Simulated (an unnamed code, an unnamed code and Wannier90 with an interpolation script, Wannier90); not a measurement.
# G0W0 band structure of GaN (honeycomb monolayer)

Aim: the G0W0 bands of GaN (honeycomb monolayer) along the symmetry lines, with the gap off the mesh.

Method: PBE, Wannier functions and G0W0, plane waves, PAW, in the unnamed code.

This is a report of a sequence of runs, with most program output left out.

**1. Set-up**

The cell holds 2 atoms: 1 Ga and 1 N. Its edges and angles: a = 3.212 Å, b = 3.212 Å, c = 23.200 Å, α = 90.0°, β = 90.0°, γ = 120.0°. Vacuum lies along c.

The structure was relaxed with PBE. The structure was generated from a model, not taken from a measurement. The runs that relaxed it are not among those shown. The default PAW set here is soft_2. Its files were made with PBE. The Coulomb interaction is cut off across the vacuum.

**2. PBE bands**

The cheap functional maps the bands first; the places of the edges decide which points the dearer methods must see.

This step: DFT, PBE, plane waves, PAW.

Contents of input.yaml:

```yaml
crystal:
  lattice:
    - [3.2121514813, 0.0, 0.0]
    - [-1.6060757406, 2.7818047836, 0.0]
    - [0.0, 0.0, 23.2]
  atoms:
    - { symbol: Ga, position: [0.3333333333, 0.6666666667, 0.4999999355] }
    - { symbol: "N", position: [0.6666666667, 0.3333333333, 0.5000000645] }
  periodic: [true, true, false]
kpoints:
  mp_grid: { grid: [12, 12, 1] }
  band_path:
    path:
      - [0, 0, 0]
      - [0.5, 0, 0]
      - [0.3333333333333, 0.3333333333333, 0]
      - [0, 0, 0]
    npoints: 10
hamiltonian:
  xc: pbe
scf:
  occupations: { method: fermi_dirac, width: 0.02 }
  n_extra_bands: 101
output:
  eigenvalues: true
  fatbands: true
  write_density: true
  write_potential: true
  elf: true
  volumetric_format: npy
```

Started as:

```bash
dft run input.yaml --threads 12 --pin off --max-ram 22118MiB --backend cpu --events-out ev --progress --plain --runs-dir out
```

Wall time 14 s (12 threads of Arm Neoverse V2, shared host); peak memory 1.8 GiB; 2.6 min of CPU time.

This step gave:

- filled bands: 9
- gap: 2.154 eV
- valence top at: K
- conduction bottom at: Γ
- least direct gap: 2.454 eV

The gap is indirect, with the least direct gap 0.30 eV higher.

Electronic bands along the path, in eV, zero at the top of the highest nominally filled band:

```csv
point,band 6,band 7,band 8,band 9,band 10,band 11,band 12,band 13
Γ,-12.46,-2.57,-0.30,-0.30,2.15,4.77,5.15,5.92
halfway,-12.10,-3.51,-1.66,-1.26,4.16,5.35,6.45,6.84
M,-11.29,-6.07,-2.08,-0.34,4.77,5.23,8.25,9.23
halfway,-11.13,-5.86,-3.15,-0.19,4.92,6.41,8.51,9.23
K,-10.93,-5.55,-4.24,0.00,5.07,7.38,8.87,9.34
halfway,-11.95,-3.89,-1.93,-1.39,4.75,5.40,6.95,7.15
Γ,-12.46,-2.57,-0.30,-0.30,2.15,4.77,5.15,5.92
```

ELF in the ca plane at fractional y = 0.333, with atoms of N within 0.2 Å of it. It is the smooth field of the valence electrons, not physical close to the nuclei.

Ten even steps from '0' (0.00) to '9' (0.82), each cell a mean:
```
00000000000000000135788875310000000000000000
00000000000000001257996897531000000000000000
00000000000000001358972698531000000000000000
00000000000000001247997997521000000000000000
00000000000000000135678775310000000000000000
00000000000000000012333332100000000000000000
00000000000000000011222221100000000000000000
00000000000000000012333332100000000000000000
```
Columns run along c (16.0 Å, from fractional 0.16 to 0.84 of the cell), rows up along a (3.2 Å). Atoms in or near the plane, at fractional coordinates: N at (0.50, 0.67).

Electrostatic potential energy in the ca plane at fractional y = 0.333, with atoms of N within 0.2 Å of it. With pseudopotentials it is smooth inside the atoms' cores, unlike the true potential.

Values in eV, 5 rows by 16 columns, each cell a mean:
```
  0   0   0   0   0   0   0  -5 -10   0   0   0   0   0   0   0
  0   0   0   0   0   0   0  -9 -14   0   0   0   0   0   0   0
  0   0   0   0   0   0   0  -5 -10   0   0   0   0   0   0   0
  0   0   0   0   0   0  -1  -6  -9  -2   0   0   0   0   0   0
  0   0   0   0   0   0  -1  -6  -9  -2   0   0   0   0   0   0
```
Columns run along c (16.0 Å, from fractional 0.16 to 0.84 of the cell; values clipped at the 3rd and 97th percentile), rows up along a (3.2 Å). Atoms in or near the plane, at fractional coordinates: N at (0.50, 0.67).

**3. Overlaps and projections on 24×24×1**

This step: overlaps and projections of PBE states for Wannier90, plane waves, PAW.

input.yaml, the sections that differ from step 2:

```yaml
kpoints:
  mp_grid: { grid: [12, 12, 1] }
scf:
  occupations: { method: fixed }
  n_extra_bands: 101
output:
  wannier:
    kmesh: [24, 24, 1]
    projections:
      - { species: Ga, l: s, shell: 4 }
      - { species: Ga, l: p, shell: 4 }
      - { species: "N", l: p, shell: 2 }
    minimise: false
    seedname: w
    disentanglement: { window: [-11.52, 10.59], frozen_window: [-11.52, -0.24] }
# crystal, hamiltonian: as in step 2
```

Wall time 28 s (12 threads); peak memory 4.7 GiB; 5 min of CPU time.

**4. Wannier functions by Wannier90 (Ga:4s Ga:4p N:2p) on 24×24×1**

Localised functions give a small Hamiltonian that interpolates between mesh points at no cost.

This step: maximally localised Wannier functions from the overlaps of PBE states (plane waves, PAW).

Contents of w.win:

```
num_iter = 1200
conv_tol = 1.0e-8
conv_window = 5
dis_num_iter = 4000
dis_conv_tol = 1.0e-8
dis_mix_ratio = 0.7
write_hr = true
use_ws_distance = false
num_print_cycles = 50
! dft wannier90 interface
! projections by site (counted from 0) and shell: 0 4S, 0 4P, 1 2P
! states of the run's bands (counted from 1): 1-33
num_bands = 33
num_wann  = 7
dis_win_min = -11.52
dis_win_max = 10.59
dis_froz_min = -11.52
dis_froz_max = -0.24
guiding_centres = true
shell_list = 5 1

begin unit_cell_cart
Ang
       3.2121514812944487  -2.8867505049928965e-11                      0.0
      -1.6060757406222244        2.781804783619241                      0.0
                      0.0                      0.0                     23.2
end unit_cell_cart

begin atoms_frac
Ga        0.3333333333333333       0.6666666666666666                      0.5
N         0.6666666666666666       0.3333333333333333                      0.5
end atoms_frac

mp_grid = 24 24 1

[... the mesh's points ...]
```

Started as:

```bash
OMP_NUM_THREADS=1 mpirun -n 8 wannier90.x w > wannier90.x.log
```

This step gave:

| Item | Value |
| --- | --- |
| gauge-invariant spread | 14.38 Å² |
| diagonal spread | 0.08114 Å² |
| off-diagonal spread | 4.083 Å² |
| total spread | 18.54 Å² |
| disentanglement steps | 431 |
| r.m.s. interpolation error | 1.97e-4 eV |
| r.m.s. error near the gap | 2.37e-4 eV |

Near the gap the model misses directly solved bands by 0.2 meV r.m.s. and by 1 meV at most in the window tested. This tests the starting bands, not the corrections carried with them.

Wannier functions, by row:

```csv
function,x (Å),y (Å),z (Å),spread (Å²),nearest atom,distance (Å)
1,0,2.304,-11.6,3.118,Ga1,0.45
2,0,1.855,11.6,4.586,Ga1,0
3,0,2.234,-11.6,3.882,Ga1,0.379
4,0,1.017,-11.6,2.958,Ga1,0.837
5,1.606,0.927,11.6,1.45,N2,0
6,1.606,0.986,-11.6,1.282,N2,0.059
7,1.606,0.877,-11.6,1.266,N2,0.05
```

Frozen up to 5.05 eV; above it the model need not follow the bands. The electronic bands at the labelled points (eV, zero at the valence-band top):

```csv
point,band 7,band 8,band 9,band 10,band 11,band 12,band 13
Γ,-2.57,-0.30,-0.30,2.15,4.77,10.93,10.93
halfway,-3.51,-1.66,-1.26,4.16,5.47,8.84,13.11
M,-6.07,-2.08,-0.34,4.77,5.26,8.60,15.39
halfway,-5.86,-3.15,-0.19,4.92,6.42,8.78,13.02
K,-5.55,-4.24,0.00,5.07,7.39,9.45,11.19
halfway,-3.89,-1.93,-1.39,4.75,5.49,8.78,13.13
Γ,-2.57,-0.30,-0.30,2.15,4.77,10.93,10.93
```

The same for Kohn-Sham, solved directly:

```csv
point,band 7,band 8,band 9,band 10,band 11,band 12,band 13
Γ,-2.57,-0.30,-0.30,2.15,4.77,5.15,5.92
M,-6.07,-2.08,-0.34,4.77,5.23,8.25,9.23
K,-5.55,-4.24,0.00,5.07,7.38,8.87,9.34
Γ,-2.57,-0.30,-0.30,2.15,4.77,5.15,5.92
```

**5. G0W0 at every point of the mesh: 12×12×1 mesh, 336 empty bands, screening to 80 eV**

Now the one-shot GW correction: screening in the RPA, then the self-energy of the levels asked for.

This step: G0W0 on PBE, plane waves, PAW.

input.yaml, the sections that differ from step 3:

```yaml
scf:
  occupations: { method: fixed }
gw:
  n_empty_bands: 336
  ecut_chi: 80.0
  qp_bands: [v3, c2]
  screening: { model: contour_deformation }
# crystal, kpoints, hamiltonian: as in step 3
# output: removed
```

Started as:

```bash
dft run input.yaml --threads 12 --pin off --max-ram 22118MiB --backend cpu --events-out ev --progress --plain --runs-dir out
```

It took 5.6 min on 12 threads; peak memory 5.6 GiB.

Numbers from this step:

```
bands summed                                 : 345
plane waves in the screening matrix          : 339
q-points in the mesh                         : 144
G0W0 gap on the mesh                         : 4.186 eV
k of the valence top                         : 0.3333, 0.3333, 0
k of the conduction bottom                   : 0, 0, 0
starting gap on the mesh                     : 2.154 eV
Z at the valence top                         : 0.7397
Z at the conduction bottom                   : 0.8148
least direct G0W0 gap on the computed points : 4.475 eV
```

The gap on the mesh goes from 2.15 eV to 4.19 eV, a correction of +2.03 eV. Between the two edge states, bare exchange in place of the xc potential would open the gap by 7.74 eV, and correlation takes back 5.71 eV.

**6. Interpolating the corrections**

A script adds the corrections, carried to the Wannier functions and back, to the PBE levels, along the path and on a 26×26×1 mesh.

| Item | Value |
| --- | --- |
| G0W0 gap over the zone | 4.186 eV |
| valence top at | K |
| conduction bottom at | Γ |
| starting gap over the zone | 2.154 eV |
| least direct G0W0 gap | 4.475 eV |
| G0W0 gap on the mesh | 4.186 eV |
| valence width, start | 6.072 eV |
| valence width, G0W0 | 6.181 eV |
| gap by a rigid shift | 4.186 eV |

Levels solved directly plus the interpolated quasiparticle correction. Limits: finite bands, cutoff and mesh; gap short on this mesh; no spin-orbit coupling. Quasiparticle bands along the path, in eV, zero at the valence-band top of each set:

```csv
point,band 7,band 8,band 9,band 10
Γ,-2.85,-0.29,-0.29,4.19
halfway,-3.68,-1.89,-1.31,6.21
M,-6.18,-2.14,-0.40,6.63
halfway,-5.96,-3.27,-0.23,6.81
K,-5.60,-4.39,0.00,6.98
halfway,-4.06,-2.02,-1.60,6.77
Γ,-2.85,-0.29,-0.29,4.19
```

The same for PBE:

```csv
point,band 7,band 8,band 9,band 10
Γ,-2.57,-0.30,-0.30,2.15
M,-6.07,-2.08,-0.34,4.77
K,-5.55,-4.24,0.00,5.07
Γ,-2.57,-0.30,-0.30,2.15
```

Minima of the lowest conduction band, from levels solved directly at the displaced points, plus the interpolated correction; masses are left empty at degenerate points, on flat bands and where the interpolated correction rules the curvature; G0W0 masses are rough. Conduction valleys, by row:

```csv
point,k (reciprocal lattice),valleys in the zone,G0W0 level above the valence top (eV),PBE level above the valence top (eV),G0W0 principal masses (m_e),PBE principal masses (m_e)
Γ,0.000 0.000 0.000,1,4.186,2.154,0.250 0.253,0.230 0.230
```

Second differences of levels solved directly at the displaced points, plus the interpolated correction, at the quasiparticle band edges; no spin-orbit coupling; left empty where the band is flat or the interpolated correction rules the curvature. Effective masses, by row:

```csv
carrier,point,Cartesian direction,band,PBE mass (m_e),G0W0 mass (m_e)
hole,K,100,9,1.319,1.077
hole,K,010,9,1.318,1.077
hole,K,110,9,1.318,1.076
electron,Γ,100,10,0.229,0.252
electron,Γ,010,10,0.229,0.249
electron,Γ,110,10,0.229,0.251
```

The density of states has structure finer than the step of the table below, so its rows give means over 0.5 eV, whole bins alone (the curve runs from -7 to 7 eV). Peaks (eV: height): G0W0 -5.70: 1.42, -2.10: 1.65, -0.40: 1.78; PBE -5.60: 1.40, -2.10: 1.72, -0.40: 1.92, 5.10: 3.58.

Wannier model on a dense mesh, Gaussian width 0.15 eV. Limits: finite bands, cutoff and mesh; gap short on this mesh; no spin-orbit coupling. The density of states by energy, zero at the valence-band top of each set; means over each step; values in states/eV/cell:

```csv
energy (eV),G0W0,PBE
-6.5,0.0420,0.00765
-6.0,0.884,0.656
-5.5,1.00,1.09
-5.0,0.472,0.515
-4.5,0.418,0.389
-4.0,0.558,0.537
-3.5,0.592,0.602
-3.0,0.770,0.665
-2.5,1.30,1.13
-2.0,1.49,1.56
-1.5,1.20,1.28
-1.0,1.21,1.27
-0.5,1.54,1.65
0.0,0.521,0.645
0.5,0.00147,0.00180
1.0,0,0
1.5,0,0
2.0,0,0.0215
2.5,0,0.120
3.0,0,0.187
3.5,0,0.256
4.0,0.0179,0.342
4.5,0.117,0.598
5.0,0.183,3.01
5.5,0.254,2.22
6.0,0.350,0.469
6.5,0.991,0.367
```

Corrections by starting level (eV, on the run's own energy scale, so only their differences matter):

```csv
start,correction
-6.07,−1.08
-5.55,−1.02
-3.89,−1.14
-2.96,−1.12
-2.16,−1.09
-1.84,−1.22
-1.26,−1.02
-0.74,−1.10
-0.35,−1.04
0.00,−0.97
2.15,+1.06
4.72,+1.09
4.87,+0.59
5.07,+0.94
5.28,+1.01
5.57,+1.12
7.38,+1.42
```

**7. PBE+SOC bands, for comparison**

The many-body steps leave out spin-orbit coupling, so its effect is taken from a two-component run, with twice the bands.

This step: DFT, PBE with spin-orbit coupling, plane waves, PAW.

input.yaml, the sections that differ from step 5:

```yaml
kpoints:
  mp_grid: { grid: [12, 12, 1] }
  band_path:
    path:
      - [0, 0, 0]
      - [0.5, 0, 0]
      - [0.3333333333333, 0.3333333333333, 0]
      - [0, 0, 0]
    npoints: 10
scf:
  occupations: { method: fermi_dirac, width: 0.02 }
  n_extra_bands: 8
magnetization:
  noncollinear: true
  spin_orbit: true
output:
  eigenvalues: true
# crystal, hamiltonian: as in step 5
# gw: removed
```

The job ended after 5 s (12 threads; peak memory 1.5 GiB; 54 s of CPU time).

Numbers from this step:

```
filled bands         : 18
gap                  : 2.151 eV
valence top at       : K
conduction bottom at : Γ
least direct gap     : 2.448 eV
```

The gap is that of PBE.

**8. What came out**

```yaml
pbe_gap: 2.15 eV
g0w0_gap_over_the_zone: 4.19 eV, indirect
least_direct_g0w0_gap_in_the_model: 4.48 eV
with_the_spin_orbit_change: 4.18 eV
gw_settings: 12×12×1 mesh, 336 empty bands, screening to 80 eV
known_limits: not at the basis limit; no spin-orbit coupling
```

**Reading.** The Wannier model follows the PBE bands to under 1 meV r.m.s. near the gap. The G0W0 gap over the zone is 4.19 eV, indirect, from K to Γ; on the mesh alone it is 4.19 eV, nearly the same. The valence width in the model goes from 6.07 eV to 6.18 eV. At the band edge the lightest electron mass is 0.23 m_e at the start and 0.25 m_e in G0W0; the G0W0 masses rest on corrections from the 12×12×1 mesh alone and are rough. PBE+SOC gives a gap of 2.15 eV on the same path, a spin-orbit change of −0.003 eV that would bring the G0W0 gap to 4.18 eV. Bands and cutoff are finite, so the gap is not at the basis limit. The miss can reach some tenths of an eV and take either sign; the mesh is an error of its own. Beside the filled d shell of Ga, one-shot G0W0 from a semilocal start often leaves the gap short. Above the frozen window of the model the interpolated levels need not meet the computed ones, even at points of the mesh.

[Paths, hosts, dates, memory and timing lines, banners, echoed tables and standing remarks are left out of the program output.]

[Logs are printed without paths, hosts, clocks, repeated set-up lines and the standing remarks that a program may print on its own settings, such as how far it seeks lower states.]

[Runs of the session that timed out or met a known fault of the program may be left out.]

[Hosts, paths, dates, database ids (printed as entryN), source tags and the programs' standing remarks are cut or masked in the printed files.]
